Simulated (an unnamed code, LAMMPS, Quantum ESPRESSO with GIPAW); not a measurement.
# NMR parameters of a model of aluminoborate glass, Al6B6Li6O21, part 2 of 3

LAMMPS, the unnamed code and Quantum ESPRESSO with GIPAW; PBEsol.

So far: Melt and quench; Relaxing the model.

**2. Relaxing the model (continued)**

Level of this step: DFT, PBEsol, plane-wave PAW, default files, scalar-relativistic, relaxation (unnamed code).

Relaxation path (22 of 43):

```
step  energy less that of the first step (eV)  largest force component (eV/Å)  pressure (GPa)  volume (Å³)
   1                                   0.0000                          2.1921           -2.13       417.00
   3                                  -1.3453                          0.5301            0.45       404.52
   5                                  -1.4665                          0.1643           -0.10       404.29
   7                                  -1.5155                          0.2057            0.00       402.19
   9                                  -1.5257                          0.4205            0.06       399.78
  11                                  -1.5463                          0.1001           -0.06       399.73
  13                                  -1.5684                          0.1237            0.01       397.73
  15                                  -1.7044                          0.4844            0.03       394.42
  17                                  -1.8527                          0.5323            0.60       395.17
  19                                  -1.9355                          0.3085           -0.55       403.06
  21                                  -2.0080                          0.2726           -0.23       403.51
  23                                  -2.1215                          0.3174            0.11       401.47
  25                                  -2.1992                          0.4378           -0.07       398.91
  27                                  -2.2440                          0.5322           -0.08       394.09
  29                                  -2.2624                          0.1805           -0.51       396.47
  31                                  -2.3011                          0.0488           -0.06       394.68
  33                                  -2.3210                          0.0617            0.02       392.79
  35                                  -2.3367                          0.2514           -0.22       391.01
  37                                  -2.2962                          0.4072           -0.11       389.95
  39                                  -2.3505                          0.0939           -0.01       391.27
  41                                  -2.3585                          0.0572            0.05       390.02
 43*                                  -2.2805                          0.0114           -0.37       390.43
```

Relaxation steps marked * repeat the geometry before them on a plane-wave basis chosen anew for their cell, so energy and pressure can jump there. Other such steps can lie between the rows shown. Relaxation steps 9, 29, 37, 39, 41 were tried and not accepted.

```
     cell as run  before  after  change
           a (Å)   7.471  7.309  -2.2 %
           b (Å)   7.471  7.309  -2.2 %
           c (Å)   7.471  7.309  -2.2 %
volume (Å³/atom)   10.69  10.01  -6.4 %
```

The atoms that moved most (Å, as changes of fractional coordinates times the final cell):

```
atom      dx      dy      dz  length
Li17  -1.113   0.504   1.649   2.052
Li18   1.603  -0.338   1.001   1.920
 O25  -0.017  -0.036  -1.119   1.120
Li16   0.500   0.785  -0.011   0.931
 O36   0.467   0.369   0.215   0.632
 O31   0.036  -0.542  -0.149   0.563
 O34  -0.167  -0.435  -0.273   0.540
 O37  -0.428  -0.289   0.106   0.527
```

The relaxed structure:

```cif
data_structure
_symmetry_space_group_name_H-M 'P 1'
_symmetry_Int_Tables_number 1
_cell_length_a 7.3089
_cell_length_b 7.3089
_cell_length_c 7.3089
_cell_angle_alpha 90.000
_cell_angle_beta 90.000
_cell_angle_gamma 90.000
_cell_volume 390.43
loop_
_atom_site_label
_atom_site_type_symbol
_atom_site_fract_x
_atom_site_fract_y
_atom_site_fract_z
_atom_site_occupancy
Al1 Al 0.67780 0.91444 0.44634 1
Al2 Al 0.78863 0.58409 0.23064 1
Al3 Al 0.23185 0.59624 0.97342 1
Al4 Al 0.33758 0.73462 0.63874 1
Al5 Al 0.12660 0.20730 0.85931 1
Al6 Al 0.98691 0.15302 0.31737 1
B7 B 0.10150 0.80969 0.19668 1
B8 B 0.30627 0.41715 0.34944 1
B9 B 0.54181 0.19186 0.80641 1
B10 B 0.79056 0.24182 0.02278 1
B11 B 0.97797 0.89396 0.68214 1
B12 B 0.64730 0.31072 0.47458 1
Li13 Li 0.05712 0.49557 0.58121 1
Li14 Li 0.68085 0.56931 0.72350 1
Li15 Li 0.31362 0.12639 0.52299 1
Li16 Li 0.49921 0.28922 0.13370 1
Li17 Li 0.40964 0.73074 0.29050 1
Li18 Li 0.52034 0.85756 0.00044 1
O19 O 0.00875 0.07892 0.69590 1
O20 O 0.29911 0.57873 0.46262 1
O21 O 0.44381 0.65446 0.83760 1
O22 O 0.32263 0.45923 0.15550 1
O23 O 0.36175 0.15160 0.82249 1
O24 O 0.63195 0.29105 0.67764 1
O25 O 0.00467 0.65438 0.14704 1
O26 O 0.11654 0.77506 0.72690 1
O27 O 0.14501 0.30398 0.40024 1
O28 O 0.75739 0.47372 0.44487 1
O29 O 0.96611 0.17510 0.06328 1
O30 O 0.47037 0.29428 0.38848 1
O31 O 0.65441 0.12537 0.95298 1
O32 O 0.65750 0.78451 0.23889 1
O33 O 0.11086 0.43818 0.83169 1
O34 O 0.73274 0.41081 0.06860 1
O35 O 0.80993 0.82450 0.62933 1
O36 O 0.25957 0.82753 0.09732 1
O37 O 0.04752 0.92377 0.33329 1
O38 O 0.45056 0.90982 0.52094 1
O39 O 0.75511 0.14430 0.39564 1
```

**3. Electric field gradients**

Nuclei with spin above ½ feel the field gradient, which sets the width and offset of their lines. It is a ground-state property, so one SCF run gives it.

This step: DFT, PBEsol, plane waves, default PAW files, scalar-relativistic, field gradients, on the relaxed atoms.

The input, input.yaml:

```yaml
crystal:
  lattice:
    - [7.30885039, 0.0, 0.0]
    - [0.0, 7.30885039, 0.0]
    - [0.0, 0.0, 7.30885039]
  atoms:
    - { symbol: Al, position: [0.67780202, 0.91444201, 0.44634409] }
    - { symbol: Al, position: [0.78862601, 0.5840886, 0.2306357] }
[... 31 atom lines left out ...]
    - { symbol: O, position: [0.73273853, 0.41081263, 0.06859816] }
    - { symbol: O, position: [0.80993193, 0.82450457, 0.62932975] }
    - { symbol: O, position: [0.25956953, 0.8275256, 0.09731721] }
    - { symbol: O, position: [0.04752133, 0.92376725, 0.33328889] }
    - { symbol: O, position: [0.45056112, 0.90981598, 0.52093852] }
    - { symbol: O, position: [0.75511039, 0.14429676, 0.39563883] }
  symmetry: { detect: false }
kpoints:
  mp_grid: { grid: [2, 2, 2] }
scf:
  occupations: { method: fixed }
hamiltonian:
  xc: pbesol
  pseudopotentials: { kind: paw, frozen_core: stored }
output:
  forces: true
  stress: true
  efg:
    quadrupole_moments_barn: { Al: 0.1466, B: 0.04059, Li: -0.0401, O: -0.02558 }
```

Launch:

```
$ dft run input.yaml --threads 2 --pin off --max-ram 5120MiB --backend cpu --events-out ev --progress --plain --runs-dir out
```

Numbers of over 12 decimals in the logs are rounded to 6 here.

Log:

```text
[... set-up, SCF cycles and energies left out ...]
--- PAW observables at the nuclei: V_zz in 10²¹ V/m², potentials from the cell's mean, atoms counted from 1 ---
  atom   1  Al V_zz =    +1.376672   η = 0.8544   by run symmetry: not_imposed   C_q = +4.8800 MHz
            electrostatic potential = -1226.778106 V   contact ρ = none
  atom   2  Al V_zz =    +3.144681   η = 0.1137   by run symmetry: not_imposed   C_q = +11.1472 MHz
            electrostatic potential = -1226.717380 V   contact ρ = none
  atom   3  Al V_zz =    -2.877358   η = 0.9492   by run symmetry: not_imposed   C_q = -10.1996 MHz
            electrostatic potential = -1226.549243 V   contact ρ = none
  atom   4  Al V_zz =    -1.945751   η = 0.8276   by run symmetry: not_imposed   C_q = -6.8972 MHz
            electrostatic potential = -1227.645915 V   contact ρ = none
  atom   5  Al V_zz =    -4.001597   η = 0.8489   by run symmetry: not_imposed   C_q = -14.1848 MHz
            electrostatic potential = -1226.326749 V   contact ρ = none
  atom   6  Al V_zz =    -3.421378   η = 0.9516   by run symmetry: not_imposed   C_q = -12.1280 MHz
            electrostatic potential = -1226.299994 V   contact ρ = none
  atom   7  B  V_zz =    +2.548216   η = 0.1145   by run symmetry: not_imposed   C_q = +2.5010 MHz
            electrostatic potential = -321.061571 V   contact ρ = none
  atom   8  B  V_zz =    -0.480901   η = 0.8997   by run symmetry: not_imposed   C_q = -0.4720 MHz
            electrostatic potential = -320.411902 V   contact ρ = none
  atom   9  B  V_zz =    +2.471856   η = 0.3762   by run symmetry: not_imposed   C_q = +2.4260 MHz
            electrostatic potential = -319.943707 V   contact ρ = none
  atom  10  B  V_zz =    +2.742367   η = 0.2041   by run symmetry: not_imposed   C_q = +2.6915 MHz
            electrostatic potential = -319.603659 V   contact ρ = none
  atom  11  B  V_zz =    +2.750310   η = 0.0517   by run symmetry: not_imposed   C_q = +2.6993 MHz
            electrostatic potential = -321.025240 V   contact ρ = none
  atom  12  B  V_zz =    -0.795090   η = 0.8086   by run symmetry: not_imposed   C_q = -0.7804 MHz
            electrostatic potential = -319.763126 V   contact ρ = none
  atom  13  Li V_zz =    -0.190985   η = 0.0760   by run symmetry: not_imposed   C_q = +0.1852 MHz
            electrostatic potential = -167.864203 V   contact ρ = none
  atom  14  Li V_zz =    +0.273202   η = 0.5203   by run symmetry: not_imposed   C_q = -0.2649 MHz
            electrostatic potential = -167.042474 V   contact ρ = none
  atom  15  Li V_zz =    -0.237322   η = 0.8081   by run symmetry: not_imposed   C_q = +0.2301 MHz
            electrostatic potential = -167.954519 V   contact ρ = none
  atom  16  Li V_zz =    +0.164490   η = 0.8438   by run symmetry: not_imposed   C_q = -0.1595 MHz
            electrostatic potential = -167.850064 V   contact ρ = none
  atom  17  Li V_zz =    -0.158086   η = 0.9424   by run symmetry: not_imposed   C_q = +0.1533 MHz
            electrostatic potential = -168.365239 V   contact ρ = none
  atom  18  Li V_zz =    -0.215644   η = 0.2831   by run symmetry: not_imposed   C_q = +0.2091 MHz
            electrostatic potential = -167.249268 V   contact ρ = none
  atom  19  O  V_zz =    -7.105072   η = 0.9636   by run symmetry: not_imposed   C_q = +4.3946 MHz
            electrostatic potential = -619.721641 V   contact ρ = none
  atom  20  O  V_zz =    +8.163171   η = 0.1404   by run symmetry: not_imposed   C_q = -5.0491 MHz
            electrostatic potential = -620.095204 V   contact ρ = none
  atom  21  O  V_zz =    -3.374813   η = 0.7986   by run symmetry: not_imposed   C_q = +2.0874 MHz
            electrostatic potential = -620.414696 V   contact ρ = none
  atom  22  O  V_zz =    +8.162961   η = 0.2882   by run symmetry: not_imposed   C_q = -5.0490 MHz
            electrostatic potential = -620.390285 V   contact ρ = none
  atom  23  O  V_zz =    +8.106998   η = 0.7002   by run symmetry: not_imposed   C_q = -5.0144 MHz
            electrostatic potential = -618.882462 V   contact ρ = none
  atom  24  O  V_zz =   +10.318091   η = 0.9045   by run symmetry: not_imposed   C_q = -6.3820 MHz
            electrostatic potential = -618.980174 V   contact ρ = none
  atom  25  O  V_zz =    +5.301986   η = 0.4292   by run symmetry: not_imposed   C_q = -3.2794 MHz
[...]
atom  26  O  V_zz =    -7.702564   η = 0.7905   by run symmetry: not_imposed   C_q = +4.7642 MHz
[...]
atom  27  O  V_zz =    +7.707303   η = 0.0413   by run symmetry: not_imposed   C_q = -4.7671 MHz
[...]
atom  28  O  V_zz =    +7.619592   η = 0.3292   by run symmetry: not_imposed   C_q = -4.7129 MHz
[...]
atom  29  O  V_zz =   -10.401169   η = 0.2929   by run symmetry: not_imposed   C_q = +6.4333 MHz
[...]
atom  30  O  V_zz =   +10.305515   η = 0.3310   by run symmetry: not_imposed   C_q = -6.3742 MHz
[...]
atom  31  O  V_zz =    +8.490416   η = 0.5761   by run symmetry: not_imposed   C_q = -5.2515 MHz
[...]
atom  32  O  V_zz =    -4.347057   η = 0.6805   by run symmetry: not_imposed   C_q = +2.6887 MHz
            electrostatic potential = -619.768715 V   contact ρ = none
  atom  33  O  V_zz =    +4.090111   η = 0.7183   by run symmetry: not_imposed   C_q = -2.5298 MHz
            electrostatic potential = -620.704324 V   contact ρ = none
  atom  34  O  V_zz =    -7.044470   η = 0.9623   by run symmetry: not_imposed   C_q = +4.3572 MHz
            electrostatic potential = -618.840448 V   contact ρ = none
  atom  35  O  V_zz =    -6.679335   η = 0.9956   by run symmetry: not_imposed   C_q = +4.1313 MHz
            electrostatic potential = -619.616320 V   contact ρ = none
  atom  36  O  V_zz =    +4.359246   η = 0.4833   by run symmetry: not_imposed   C_q = -2.6963 MHz
            electrostatic potential = -619.651751 V   contact ρ = none
  atom  37  O  V_zz =    +6.639786   η = 0.8031   by run symmetry: not_imposed   C_q = -4.1069 MHz
            electrostatic potential = -619.404182 V   contact ρ = none
  atom  38  O  V_zz =    +3.787171   η = 0.5894   by run symmetry: not_imposed   C_q = -2.3424 MHz
            electrostatic potential = -620.071183 V   contact ρ = none
  atom  39  O  V_zz =    -7.333660   η = 0.6519   by run symmetry: not_imposed   C_q = +4.5360 MHz
            electrostatic potential = -618.850663 V   contact ρ = none
```

Run time: 16 s. Hardware: 2 threads of Intel Xeon at 2.30GHz, shared host; peak memory 0.95 GiB; 24 s of CPU time.

The largest coupling is 14.2 MHz, on Al5 (Al[4]).

**4. The SCF step for GIPAW**

The magnetic response is built on the occupied wave functions of its own program, converged tightly since errors pass straight into the currents. One k-point at (¼, ¼, ¼) stands for the zone, which converges faster than Γ at the same cost.

A patched development version of Quantum ESPRESSO. The PAW files were made with ld1.x from the pslibrary 1.0.0 recipes, with GIPAW reconstruction switched on.

The input, scf.in:

```
&control
  calculation = 'scf'
  prefix = 'x'
  outdir = './tmp/'
  pseudo_dir = './'
/
&system
  ibrav = 0
  nat = 39
  ntyp = 4
  ecutwfc = 50
  ecutrho = 330
  nbnd = 90
  nosym = .true.
/
&electrons
  conv_thr = 1.0d-09
  mixing_beta = 0.7
  electron_maxstep = 100
/
ATOMIC_SPECIES
  Al 26.982 Al.pbesol-n-kjpaw_psl.1.0.0-gipaw.UPF
  B 10.810 B.pbesol-n-kjpaw_psl.1.0.0-gipaw.UPF
  Li 6.940 Li.pbesol-sl-kjpaw_psl.1.0.0-gipaw.UPF
  O 15.999 O.pbesol-n-kjpaw_psl.1.0.0-gipaw.UPF
CELL_PARAMETERS angstrom
  7.30885039 -0.00000000 -0.00000000
  -0.00000000 7.30885039 0.00000000
  -0.00000000 0.00000000 7.30885039
ATOMIC_POSITIONS crystal
  Al 0.67780202 0.91444201 0.44634409
  Al 0.78862601 0.58408860 0.23063570
  Al 0.23185330 0.59623537 0.97341807
  Al 0.33758288 0.73462287 0.63873553
  Al 0.12660102 0.20730363 0.85931397
  Al 0.98691089 0.15301798 0.31737060
  B 0.10149933 0.80968828 0.19667634
  B 0.30626603 0.41715469 0.34943553
  B 0.54180907 0.19186414 0.80640767
  B 0.79056291 0.24181569 0.02278328
  B 0.97797206 0.89395503 0.68213571
  B 0.64730138 0.31072035 0.47458120
  Li 0.05711574 0.49556771 0.58121469
  Li 0.68085174 0.56930821 0.72349515
  Li 0.31362401 0.12639072 0.52299401
  Li 0.49920613 0.28921708 0.13370191
  Li 0.40964178 0.73074194 0.29050085
  Li 0.52033612 0.85756036 1.00044085
  O 0.00875231 0.07891800 0.69590151
  O 0.29910804 0.57872822 0.46262471
  O 0.44381207 0.65446155 0.83759607
  O 0.32263206 0.45923366 0.15550377
  O 0.36175122 0.15159794 0.82248909
  O 0.63194710 0.29104597 0.67764460
  O 0.00467196 0.65437740 0.14704121
  O 0.11654486 0.77506489 0.72689639
  O 0.14500940 0.30398495 0.40024017
  O 0.75739348 0.47372351 0.44486794
  O 0.96611429 0.17509900 0.06327529
  O 0.47037203 0.29427606 0.38848425
  O 0.65440951 0.12537368 0.95297949
  O 0.65749721 0.78450564 0.23888970
  O 0.11086220 0.43817808 0.83169432
  O 0.73273853 0.41081263 0.06859816
  O 0.80993193 0.82450457 0.62932975
  O 0.25956953 0.82752560 0.09731721
  O 0.04752133 0.92376725 0.33328889
  O 0.45056112 0.90981598 0.52093852
  O 0.75511039 0.14429676 0.39563883
K_POINTS crystal
  1
  0.25 0.25 0.25 1
```

Launch:

```
$ mpirun -np 4 pw.x -in scf.in > scf.out
```

Log:

```text
WARNING: with nosym the typed k points are used as they stand, and they do not fill a uniform mesh. If they are an irreducible set, use K_POINTS automatic, or type the whole mesh

     bravais-lattice index     =            0
     lattice parameter (alat)  =      13.8117  a.u.
     unit-cell volume          =    2634.7767 (a.u.)^3
     number of atoms/cell      =           39
     number of atomic types    =            4
     number of electrons       =       180.00
     number of Kohn-Sham states=           90
     kinetic-energy cutoff     =      50.0000  Ry
     charge density cutoff     =     330.0000  Ry
     scf convergence threshold =      1.0E-09
     mixing beta               =       0.7000
     number of iterations used =            8  plain     mixing
     Exchange-correlation= SLA-PW-PSX-PSC
                           (   1   4  10   8   0   0   0)
[...]
Al                3.00    26.98200     Al( 1.00)
     B                 3.00    10.81000     B ( 1.00)
     Li                3.00     6.94000     Li( 1.00)
     O                 6.00    15.99900     O ( 1.00)

     No symmetry found
[...]
number of k points=     1
[...]
Dense  grid:   266795 G-vectors     FFT dimensions: (  80,  80,  80)

     Smooth grid:   125999 G-vectors     FFT dimensions: (  64,  64,  64)

     Check: negative core charge=   -0.000003

     Initial potential from superposition of free atoms

     starting charge     179.9563, renormalised to     180.0000
     Starting wfcs are  162 randomized atomic wfcs

     Self-consistent Calculation

     iteration #  1     ecut=    50.00 Ry     beta= 0.70
     Davidson diagonalization with overlap
     ethr =  1.00E-02,  avg # of iterations =  2.0

     total energy              =   -1251.40925739 Ry
     estimated scf accuracy    <       8.55225261 Ry

     iteration #  2     ecut=    50.00 Ry     beta= 0.70
     Davidson diagonalization with overlap
     ethr =  4.75E-03,  avg # of iterations =  7.0

     negative rho (up, down):  7.598E-05 0.000E+00

     total energy              =   -1255.90936983 Ry
     estimated scf accuracy    <       2.53521977 Ry

     iteration #  3     ecut=    50.00 Ry     beta= 0.70
     Davidson diagonalization with overlap
     ethr =  1.41E-03,  avg # of iterations =  4.0

     negative rho (up, down):  1.160E-05 0.000E+00

     total energy              =   -1256.00121485 Ry
     estimated scf accuracy    <       0.80030720 Ry

     iteration #  4     ecut=    50.00 Ry     beta= 0.70
     Davidson diagonalization with overlap
     ethr =  4.45E-04,  avg # of iterations =  6.0

     negative rho (up, down):  3.692E-05 0.000E+00

     total energy              =   -1256.34233398 Ry
     estimated scf accuracy    <       0.03946888 Ry

     iteration #  5     ecut=    50.00 Ry     beta= 0.70
     Davidson diagonalization with overlap
     ethr =  2.19E-05,  avg # of iterations = 14.0

     negative rho (up, down):  4.232E-05 0.000E+00

     total energy              =   -1256.44293666 Ry
     estimated scf accuracy    <       0.04429633 Ry

     iteration #  6     ecut=    50.00 Ry     beta= 0.70
     Davidson diagonalization with overlap
     ethr =  2.19E-05,  avg # of iterations =  4.0

     negative rho (up, down):  7.773E-05 0.000E+00

     total energy              =   -1256.45293279 Ry
     estimated scf accuracy    <       0.01324873 Ry

[...]
negative rho (up, down):  1.070E-04 0.000E+00

[...]
total energy              =   -1256.45473349 Ry
[...]
iteration # 26     ecut=    50.00 Ry     beta= 0.70
     Davidson diagonalization with overlap
     ethr =  6.39E-13,  avg # of iterations = 10.0

     negative rho (up, down):  8.502E-05 0.000E+00

     total energy              =   -1256.45473349 Ry
     estimated scf accuracy    <          2.6E-09 Ry

     iteration # 27     ecut=    50.00 Ry     beta= 0.70
     Davidson diagonalization with overlap
     ethr =  6.39E-13,  avg # of iterations =  1.0

     negative rho (up, down):  8.500E-05 0.000E+00

     total energy              =   -1256.45473349 Ry
     estimated scf accuracy    <          2.0E-09 Ry

     iteration # 28     ecut=    50.00 Ry     beta= 0.70
     Davidson diagonalization with overlap
     ethr =  6.39E-13,  avg # of iterations =  4.0

     negative rho (up, down):  8.498E-05 0.000E+00

     End of self-consistent calculation
     [one-electron energies left out]

!    total energy              =   -1256.45473349 Ry
     total all-electron energy =     -6449.150503 Ry
     estimated scf accuracy    <          4.4E-10 Ry

     The total energy is the sum of the following terms:
     one-electron contribution =    -372.35184510 Ry
     hartree contribution      =     280.48132650 Ry
     xc contribution           =    -211.86394952 Ry
     ewald contribution        =    -528.55810627 Ry
     one-center paw contrib.   =    -424.16215910 Ry

     convergence has been achieved in  28 iterations
[...]
JOB DONE.
```

[end of part 2 of 3]

[Banner, clock, file and message-heading lines were taken out of the pw.x and gipaw.x logs.]

[Logs are printed without paths, hosts, clocks, repeated set-up lines and the standing remarks that a program may print on its own settings, such as how far it seeks lower states.]

[Hosts, paths, dates, database ids (printed as entryN), source tags and the programs' standing remarks are cut or masked in the printed files.]

[Where a shifted k mesh is named, it is that of the shielding runs; field gradients and relaxations by the unnamed code can have run on the unshifted mesh.]

[This study's Quantum ESPRESSO runs used a patched development version (8.0dev).]
